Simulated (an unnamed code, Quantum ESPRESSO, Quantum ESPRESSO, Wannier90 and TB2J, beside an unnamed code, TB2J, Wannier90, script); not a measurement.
# free-standing triangular Os monolayer, spacing 3.069 A: exchange couplings from Wannier functions

Aim: the exchange couplings of free-standing triangular Os monolayer, spacing 3.069 A from a Wannier model by TB2J, checked against a sum over the plane-wave states themselves.

Method: PBE, plane waves, collinear spins, in Quantum ESPRESSO, Wannier90 and TB2J, beside the unnamed code.

This account leaves out most program logs.

In doubt: couplings from runs with rigid moments are approximate, which would bear on exchange couplings and what follows from them.

### 1. The starting structure

The cell holds 1 atom: 1 Os. Its edges and angles: a = 3.069 Å, b = 3.069 Å, c = 14.000 Å, α = 90.0°, β = 90.0°, γ = 120.0°. model lattice. Vacuum lies along c.

 

### 2. Self-consistent run

Isotropic couplings come from the two spin channels of a collinear state, so this run has no spin–orbit coupling. It also sets the energy scale for the windows.

Starting order: parallel moments.

scf.in

```
&control
  calculation = 'scf', prefix = 'w', outdir = './tmp', pseudo_dir = './pseudo'
/
&system
  ibrav = 0, nat = 1, ntyp = 1
  ecutwfc = 63
  occupations = 'smearing', smearing = 'fd', degauss = 0.003675
  nbnd = 16
  nspin = 2
  starting_magnetization(1) = 0.094
/
&electrons
  conv_thr = 1e-09, mixing_beta = 0.4, mixing_mode = 'plain', electron_maxstep = 100
/
CELL_PARAMETERS angstrom
 3.06900000 0.00000000 0.00000000
 -1.53450000 2.65783200 0.00000000
 0.00000000 0.00000000 14.00000000
ATOMIC_SPECIES
 Os 1.0 Os.upf
ATOMIC_POSITIONS crystal
 Os 0.00000000 0.00000000 0.50000000
K_POINTS automatic
 8 8 1 0 0 0
```

Started as:

```sh
> OMP_NUM_THREADS=1 mpirun -n 4 pw.x -nk 4 -in scf.in > scf.out
```

Read from the output:

- Fermi energy: -1.257 eV
- magnetization: 2.5 μB
- absolute magnetization: 2.5 μB

Spin moment in the sphere by atom:

| atom | spin moment in the sphere (μB) |
| --- | --- |
| Os1 | 2.16 |

The run ends ferromagnetic, in the typed pattern.

### 3. Non-self-consistent run

This interface needs every point of a uniform mesh, without symmetry, and many empty states for the outer window.

nscf.in

```
&control
  calculation = 'nscf', prefix = 'w', outdir = './tmp', pseudo_dir = './pseudo', verbosity = 'low'
/
&system
  ibrav = 0, nat = 1, ntyp = 1
  ecutwfc = 63
  occupations = 'smearing', smearing = 'fd', degauss = 0.003675
  nbnd = 45
  nspin = 2
  starting_magnetization(1) = 0.094
  nosym = .true., noinv = .true.
/
&electrons
  conv_thr = 1e-09, mixing_beta = 0.4, mixing_mode = 'plain', electron_maxstep = 100, diago_full_acc = .true.
/
CELL_PARAMETERS angstrom
 3.06900000 0.00000000 0.00000000
 -1.53450000 2.65783200 0.00000000
 0.00000000 0.00000000 14.00000000
ATOMIC_SPECIES
 Os 1.0 Os.upf
ATOMIC_POSITIONS crystal
 Os 0.00000000 0.00000000 0.50000000
K_POINTS crystal
25
 0.0000000000 0.0000000000 0.0000000000 0.04000000
 0.0000000000 0.2000000000 0.0000000000 0.04000000
 0.0000000000 0.4000000000 0.0000000000 0.04000000
 ... (the rest of the uniform mesh)
```

Started as:

```sh
> OMP_NUM_THREADS=1 mpirun -n 4 pw.x -nk 4 -in nscf.in > nscf.out
```

### 4. The interface to Wannier90, spin up

Overlaps and projections are written for Wannier90; the same call with spin_component = 'down' serves the other channel.

pw2wan.in

```
&inputpp
  outdir = './tmp', prefix = 'w', seedname = 'w_up'
  write_mmn = .true., write_amn = .true., spin_component = 'up'
/
```

Started as:

```sh
> OMP_NUM_THREADS=1 mpirun -n 4 pw2wannier90.x -in pw2wan.in > pw2wannier90_up.out
```

### 5. A variant

This run tests a mistake that is easy to make.

w_up.win

```
num_wann = 9
num_bands = 41
exclude_bands = 1-4
dis_win_max = -0.26
dis_froz_max = -1.26
dis_num_iter = 200
dis_conv_tol = 1e-7
dis_mix_ratio = 0.8
num_iter = 0
conv_tol = 1e-6
conv_window = 4
num_print_cycles = 50
guiding_centres = true
write_hr = true
write_xyz = true
begin projections
f=0.000000,0.000000,0.500000:s;p;d
end projections
begin unit_cell_cart
ang
 3.06900000 0.00000000 0.00000000
 -1.53450000 2.65783200 0.00000000
 0.00000000 0.00000000 14.00000000
end unit_cell_cart
begin atoms_frac
Os 0.00000000 0.00000000 0.50000000
end atoms_frac
mp_grid = 5 5 1
begin kpoints
 0.0000000000 0.0000000000 0.0000000000
 0.0000000000 0.2000000000 0.0000000000
 0.0000000000 0.4000000000 0.0000000000
 ... (the rest of the uniform mesh)
end kpoints
```

Started as:

```sh
> OMP_NUM_THREADS=1 wannier90.x w_up > wannier90_bad.out
```

The run ended with an error.

The program's message: “dis_windows: Energy window contains fewer states than number of target WFs”

The fault put into the input: an outer window too narrow for the functions.

The subspace is picked from the outer window, which must hold at least as many states as functions at every k-point. Its top has to go up.

### 6. Wannier90, spin up

The subspace is chosen for smoothness across the zone with the frozen states kept; with no localisation steps the functions are the projections of the trial orbitals on that subspace.

Edit w_up.win of step 5 so:

```diff
@@ -3,4 +3,4 @@
 exclude_bands = 1-4
-dis_win_max = -0.26
-dis_froz_max = -1.26
+dis_win_max = 26.25
+dis_froz_max = 1.74
 dis_num_iter = 200
```

Started as:

```sh
> OMP_NUM_THREADS=1 mpirun -n 4 wannier90.x w_up > wannier90_up.out
```

This step gave:

* gauge-invariant spread: 9.530 Å²
* diagonal spread: 0 Å²
* off-diagonal spread: 5.929 Å²
* total spread: 15.46 Å²

Interpolated by postw90 (geninterp) along a path through the zone, the model misses the run's bands near the Fermi energy by 23 meV r.m.s. (208 meV at most).

### 7. Wannier90, spin down

w_dn.win is the same file as w_up.win; the overlaps are those of the other spin channel.

Started as:

```sh
> OMP_NUM_THREADS=1 mpirun -n 4 wannier90.x w_dn > wannier90_dn.out
```

Read from the output:

```
gauge-invariant spread : 9.327 Å²
diagonal spread        : 0 Å²
off-diagonal spread    : 6.314 Å²
total spread           : 15.64 Å²
```

Interpolated by postw90 (geninterp) along a path through the zone, the model misses the run's bands near the Fermi energy by 24 meV r.m.s. (130 meV at most).

### 8. Couplings by TB2J, mesh 5×5×1

TB2J builds Green's functions from the two spin models and rotates the on-site exchange splitting of each magnetic atom.

Started as:

```sh
> OMP_NUM_THREADS=1 wann2J.py --posfile POSCAR --efermi -1.2566 --kmesh 5 5 1 --elements Os --prefix_up w_up --prefix_down w_dn --emin -6.8 --nz 60 --rcut 8 --np 1 --output_path TB2J_results > tb2j.out
```

exchange.out, its first lines:

```text
==========================================================================================
Information:
Exchange parameters generated by TB2J 0.9.22
 Input from collinear Wannier90 data.
 Tight binding data from ./.
 Prefix of wannier function files:w_up and w_dn.
Warning: Please check if the noise level of Wannier function Hamiltonian to make sure it is much smaller than the exchange values.

Wannier90 WS interpolation: global ndegen Wigner-Seitz weights (scheme 1).

==========================================================================================
Cell (Angstrom):
3.06900000  0.00000000  0.00000000
-1.53450000  2.65783200  0.00000000
0.00000000  0.00000000  14.00000000

==========================================================================================
Atoms:
(Note: charge and magmoms only count the wannier functions.)
Atom number        x             y             z       w_charge  w_magmom
Os1             0.00000000    0.00000000    7.00000000    7.5244    2.5592
Total                                                     7.5244    2.5592

==========================================================================================
Orbitals used in decomposition:
The name of the orbitals for the decomposition:
Os1 : ['orb_1', 'orb_2', 'orb_3', 'orb_4', 'orb_5', 'orb_6', 'orb_7', 'orb_8', 'orb_9']

==========================================================================================
Exchange:
    i      j          R        J_iso(meV)          vector          distance(A)
----------------------------------------------------------------------------------------
   Os1   Os1   ( -1,   0,   0) 11.2571   (-3.069,  0.000,  0.000)  3.069
J_iso: 11.2571
Combined J tensor (meV) [J = Jiso*I + DMI_antisymmetric + Jani_symmetric]:
[[11.257  0.     0.   ]
 [ 0.    11.257  0.   ]
 [ 0.     0.    11.257]]
----------------------------------------------------------------------------------------
   Os1   Os1   (  1,   0,   0) 11.2571   ( 3.069,  0.000,  0.000)  3.069
J_iso: 11.2571
Combined J tensor (meV) [J = Jiso*I + DMI_antisymmetric + Jani_symmetric]:
[[11.257  0.     0.   ]
 [ 0.    11.257  0.   ]
 [ 0.     0.    11.257]]
----------------------------------------------------------------------------------------
   Os1   Os1   ( -1,  -1,   0) 10.6414   (-1.534, -2.658,  0.000)  3.069
J_iso: 10.6414
Combined J tensor (meV) [J = Jiso*I + DMI_antisymmetric + Jani_symmetric]:
[[10.641  0.     0.   ]
 [ 0.    10.641  0.   ]
 [ 0.     0.    10.641]]
----------------------------------------------------------------------------------------
   Os1   Os1   (  0,  -1,   0) 10.6414   ( 1.534, -2.658,  0.000)  3.069
J_iso: 10.6414
Combined J tensor (meV) [J = Jiso*I + DMI_antisymmetric + Jani_symmetric]:
[[10.641  0.     0.   ]
 [ 0.    10.641  0.   ]
 [ 0.     0.    10.641]]
----------------------------------------------------------------------------------------
```

### 9. Couplings by TB2J, mesh 9×9×1

A finer mesh tests the convergence of the sums.

Started as:

```sh
> OMP_NUM_THREADS=1 wann2J.py --posfile POSCAR --efermi -1.2566 --kmesh 9 9 1 --elements Os --prefix_up w_up --prefix_down w_dn --emin -6.8 --nz 60 --rcut 8 --np 1 --output_path TB2J_results > tb2j.out
```

From the coarser to the finer mesh the mean of the nearest shell goes from 10.8 to 9.15 meV, so these sums are not converged.

### 10. The force theorem without a model

The same theorem can be summed over the plane-wave states with the whole exchange field, which needs no model and serves as the reference.

input.yaml

```yaml
crystal:
  lattice:
    - [3.069, 0.0, 0.0]
    - [-1.5345, 2.657832, 0.0]
    - [0.0, 0.0, 14.0]
  atoms:
    - { symbol: Os, position: [0.0, 0.0, 0.5], spin: 1.0 }
magnetization:
  spin_polarized: true
kpoints:
  mp_grid: { grid: [8, 8, 1] }
scf:
  occupations: { method: fermi_dirac, width: 0.1 }
  max_iter: 120
hamiltonian:
  xc: pbe
output:
  eigenstates:
    nscf_kmesh: { grid: [10, 10, 1] }
    top_band: c24
    exchange_couplings: { magnetic: [{ species: Os }], moments: rigid }
```

Started as:

```sh
> dft run input.yaml --threads 4 --pin off --max-ram 8192MiB --backend cpu --events-out ev --progress --plain --runs-dir out
```

Wall time 1.9 s (4 threads); peak memory 0.46 GiB.

Both sets by shell (meV; means, or a range where the pairs of a shell differ clearly):

| pair | distance (Å) | pairs | TB2J | without a model |
| --- | --- | --- | --- | --- |
| Os-Os | 3.069 | 6 | 9.15 | 12.7 |
| Os-Os | 5.316 | 6 | -4.52 | -2.47 |

### 11. Results

```
J of Os-Os at 3.069 Å, TB2J (E = −Σ J e·e, ordered pairs) : 9.15 meV
J of Os-Os at 3.069 Å, without a model                    : 12.7 meV
r.m.s. difference over the listed pairs                   : 32 % of the reference
```

**Reading.** For the strongest shell of the reference, Os-Os at 3.069 Å, TB2J gives 9.15 meV and the sum without a model 12.7 meV; over all listed pairs the two differ by 32 % of the reference (r.m.s.). The TB2J set misses by more than a quarter, so it isn't confirmed. TB2J takes the on-site part of the exchange splitting and leaves out spin-dependent hoppings, so its couplings hang on the Wannier functions; known faults of TB2J with misplaced Wannier centres can add to a miss. The reference is free of that choice, but its convergence in the mesh wasn't tested. Potentials (norm-conserving and PAW), meshes and smearings (0.05 and 0.1 eV) differ too, and the largest site moments are 2.16 and 2.12 μB. Both rotate rigid moments at a frozen potential, which can miss size and sign. The typed state was kept; it was not shown to be the lowest, and a real sample may order otherwise.

[Logs and program files are shortened in this print: banners, set-up blocks, solver, clock and traceback lines can be left out without a mark of their own.]

[Logs are printed without paths, hosts, clocks, repeated set-up lines and the standing remarks that a program may print on its own settings, such as how far it seeks lower states.]

[Hosts, paths, dates, database ids (printed as entryN), source tags and the programs' standing remarks are cut or masked in the printed files.]

[Where a cell is said to come from a database of computed structures, the database is the Materials Project.]

[Lattice constants of own cells that a recipe calls measured were typed without a cited source.]

[This study's Quantum ESPRESSO runs used version 7.5.]
